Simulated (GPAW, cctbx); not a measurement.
# ZrNb3C4: deformation density and structure factors from DFT

Question: by how much does bonding change the structure factors of ZrNb3C4?

The cell is our own: ordered rocksalt alloy in the eight-atom cube, 3 of 4 Zr sites given to Nb. All numbers below are calculated.

### 1. Find the equilibrium geometry

The density hangs on the geometry, so cell and atoms are relaxed first, with the symmetry held. The cutoff is set higher than for the density because stress converges slowly with plane waves.

Settings: GPAW 26.7.0, PBE, 650 eV, 5×5×5 k-points, Fermi–Dirac width 0.1 eV, BFGS to 0.02 eV/Å.

```text
cell
1.0
     4.552500000    0.000000000    0.000000000
     0.000000000    4.552500000    0.000000000
     0.000000000    0.000000000    4.552500000
Nb C Zr
3 4 1
Direct
0.000000000 0.000000000 0.500000000
0.000000000 0.500000000 0.000000000
0.500000000 0.000000000 0.000000000
0.500000000 0.000000000 0.500000000
0.500000000 0.500000000 0.000000000
0.000000000 0.000000000 0.000000000
0.000000000 0.500000000 0.500000000
0.500000000 0.500000000 0.500000000
```

```console
$ OMP_NUM_THREADS=1 mpirun -n 4 gpaw python run.py > gpaw.log
```

```text
BFGS:    0      -80.598256        0.317502
BFGS:    1      -80.602343        0.283872
BFGS:    2      -80.617434        0.004247
cell  4.5282 4.5282 4.5282  90.00 90.00 90.00
volume 92.849 A^3, largest force 0.000 eV/A, largest stress 0.06 GPa
```

After 2 steps the volume has changed by -1.6 % and the energy by -0.019 eV; the largest stress left is 0.06 GPa. It took 89 s on 4 cores of Arm Neoverse N1 (shared host), peak memory 0.86 GiB.

Relaxed structure: Pm-3m (no. 221), a = 4.5282 Å, b = 4.5282 Å, c = 4.5282 Å, α = 90.00°, β = 90.00°, γ = 90.00°.

```csv
atom,mult.,x,y,z
Nb1,3,0,0,1/2
Zr1,1,1/2,1/2,1/2
C1,3,1/2,0,1/2
C2,1,0,0,0
```

### 2. The all-electron density

X-rays see the whole electron density, so the PAW density is rebuilt with its core regions. Subtracting spherical free atoms from the same code cancels the cores and leaves the deformation density Δρ, the part due to bonding.

Settings: PBE, 600 eV, 7×7×7 k-points, Fermi–Dirac width 0.1 eV; primitive cell of 8 atoms.

```console
$ OMP_NUM_THREADS=1 mpirun -n 4 gpaw python run.py > gpaw.log
```

```text
|iter:   1|       0s |  -95.746781 | +0.36 |       |
|iter:   2|       2s |  -90.912725 | -0.84 | -0.74 |
|iter:   3|       5s |  -80.636603 | +0.38 | -0.81 |
...
|iter:  11|      28s |  -80.434586c| -6.38 | -4.57c|
|iter:  12|      30s |  -80.434586c| -6.92 | -5.13c|
|iter:  13|      32s |  -80.434586c| -7.50c| -5.72c|
```

```text
grid (54, 54, 54)  electrons 187.000  moved by bonding 2.437 e
deformation density beyond 0.5 A of the nuclei: max 0.112, min -0.155 e/A^3
atom        x       y       z   Voronoi charge  moment
Nb1    0.0000  0.0000  0.5000      0.671       0.00
Nb2    0.0000  0.5000  0.0000      0.671       0.00
Nb3    0.5000  0.0000  0.0000      0.671       0.00
Zr4    0.5000  0.5000  0.5000      0.327       0.00
C 5    0.5000  0.0000  0.5000     -0.581       0.00
C 6    0.5000  0.5000  0.0000     -0.581       0.00
C 7    0.0000  0.0000  0.0000     -0.598       0.00
C 8    0.0000  0.5000  0.5000     -0.581       0.00
mean inner potential of superposed free atoms 27.769 V
total magnetic moment 0.000 muB
```

Deformation density in a plane through the shortest contact of the Nb atom at the origin, in 0.01 e/Å³ (clipped at ±99); x from -1.6 to 3.9 Å, y from 2.4 down to -2.4 Å:

```text
-10  -3  10   8   .   .   9   8  -6  -8   .   .  -5  -9   6  10
-12  -3   9   8   .   .  10   8  -6 -11   .   .  -9  -9   6  10
-13  -2   6   9  10  10   9   5  -4 -14 -12 -11 -14  -7   3   8
 -1   1   2   3   5   5   3   2   0  -1  -1  -1  -1   0   1   2
  7   3  -4 -11 -10 -11 -11  -3   4   8  10  11   9   5  -1  -9
 10   5 -10 -13   .  -3 -14  -6   7  10   7   .  10   8  -3 -14
 11   7  -9  -4   .   .  -8  -6   9  10   .   .   8  10  -3 -10
 10   5 -10 -13   .  -3 -14  -6   7  10   7   .  10   8  -3 -14
  7   3  -4 -11 -10 -11 -11  -3   4   8  10  11   9   5  -1  -9
 -1   1   2   3   5   5   3   2   0  -1  -1  -1  -1   0   1   2
-13  -2   6   9  10  10   9   5  -4 -14 -12 -11 -14  -7   3   8
-12  -3   9   8   .   .  10   8  -6 -11   .   .  -9  -9   6  10
-10  -3  10   8   .   .   9   8  -6  -8   .   .  -5  -9   6  10
```

Atoms in or within 0.15 Å of the plane: Nb (0.0, 0.0), Nb (2.3, 2.3), Nb (2.3, -2.3), C (2.3, 0.0), C (0.0, 2.3), C (0.0, -2.3) Å. Dots mark points within about 0.45 Å of a nucleus; large values next to them are atomic features.

C gains most (-0.59 e) and Nb loses most (+0.67 e), in averages over each element's sites; C is the most electronegative element, but the order of the others doesn't follow electronegativity. Such charges fall far short of formal ones, since overlapping free atoms already put density on their neighbours. Along the shortest contact from the Nb atom at the map's origin, Nb–C at 2.26 Å, Δρ is +0.02 e/Å³ at the midpoint and highest, +0.11, 1.50 Å from Nb (points within 0.5 Å of a nucleus left out): little sits at the middle, as in a polar contact, whose build-up shifts to the more electronegative atom. At the midpoints of other shortest contacts it is +0.05 (Zr–C, 2.26 Å), +0.01 (Nb–Nb, 3.20 Å) and 0.00 (Nb–Zr, 3.20 Å) e/Å³. Point values carry grid noise of about 0.01 e/Å³. The run needed 13 iterations, 52 s.

### 3. From the density to structure factors

The Fourier components of Δρ, added to those of the free atoms, give the static X-ray structure factors; the Mott–Bethe relation turns them into the Fourier components V of the potential that fast electrons feel.

```text
static structure factors of the conventional cell: F in electrons, V (Mott-Bethe) in volts
   h  k  l      d  |F| table  |F| free   |F| DFT   change   |V| free  |V| DFT  change %
   0  1  0  4.5282     1.258     1.189     0.927   -0.262     0.191    0.074    -61.2
   0  1  1  3.2019     1.129     1.101     0.898   -0.203     0.051    0.052      0.7
   1  1  1  2.6144   115.259   115.178   113.325   -1.852     8.038    8.663      7.8
   0  2  0  2.2641   137.418   137.326   137.530    0.204    12.570   12.519     -0.4
   0  2  1  2.0251     0.752     0.755     0.650   -0.105     0.050    0.071     43.0
   1  2  1  1.8486     0.683     0.682     0.610   -0.072     0.054    0.066     22.6
   0  2  2  1.6010   117.884   117.963   117.957   -0.006     8.735    8.736      0.0
   1  2  2  1.5094     0.552     0.553     0.577    0.025     0.050    0.048     -5.5
   0  3  0  1.5094     0.552     0.553     0.526   -0.026     0.050    0.053      5.8
   0  3  1  1.4319     0.524     0.528     0.562    0.034     0.048    0.044     -7.2
   1  3  1  1.3653    91.835    91.982    92.433    0.452     4.327    4.285     -1.0
   2  2  2  1.3072   106.063   106.293   106.305    0.012     6.808    6.807     -0.0
   0  3  2  1.2559     0.469     0.483     0.538    0.055     0.040    0.036    -10.7
   1  3  2  1.2102     0.458     0.474     0.542    0.068     0.038    0.033    -12.8
```

The largest X-ray change is -1.85 e on 111, 1.6 % of |F|. For electrons V goes as (Z − F)/g², so a change of F counts against Z − F, which is small at low angle and wherever the atoms' terms cancel: |V| of 010 moves by -61.2 % (0.19 to 0.07 V) against -22.0 % in |F|. These compare absolute values; so weak a component may also change sign. The last three rows change by 0.07 e or less, against 1.85 e at the top: the effect is concentrated at low angle. The tabulated Hartree–Fock atoms differ from the free DFT atoms by up to 0.23 e, so the choice of reference atom matters too.

### 4. Answer

Bonding moves 2.44 e in the primitive cell of ZrNb3C4 and changes the structure factors of the conventional cell in the table above by at most 1.85 e (111, 1.6 %). The shortest bond, Nb–C, has Δρ = +0.02 e/Å³ at its midpoint, low for a shared bond; with the charge transfer this is a polar contact. Limits: static density, frozen cores, no spin–orbit coupling.

[Outputs are excerpts: Python notices, other lines and further rows are left out; steps that failed or that the build refused (PBEsol, TPSS) are not shown.]

[Logs are printed without paths, hosts, clocks, repeated set-up lines and the standing remarks that a program may print on its own settings, such as how far it seeks lower states.]
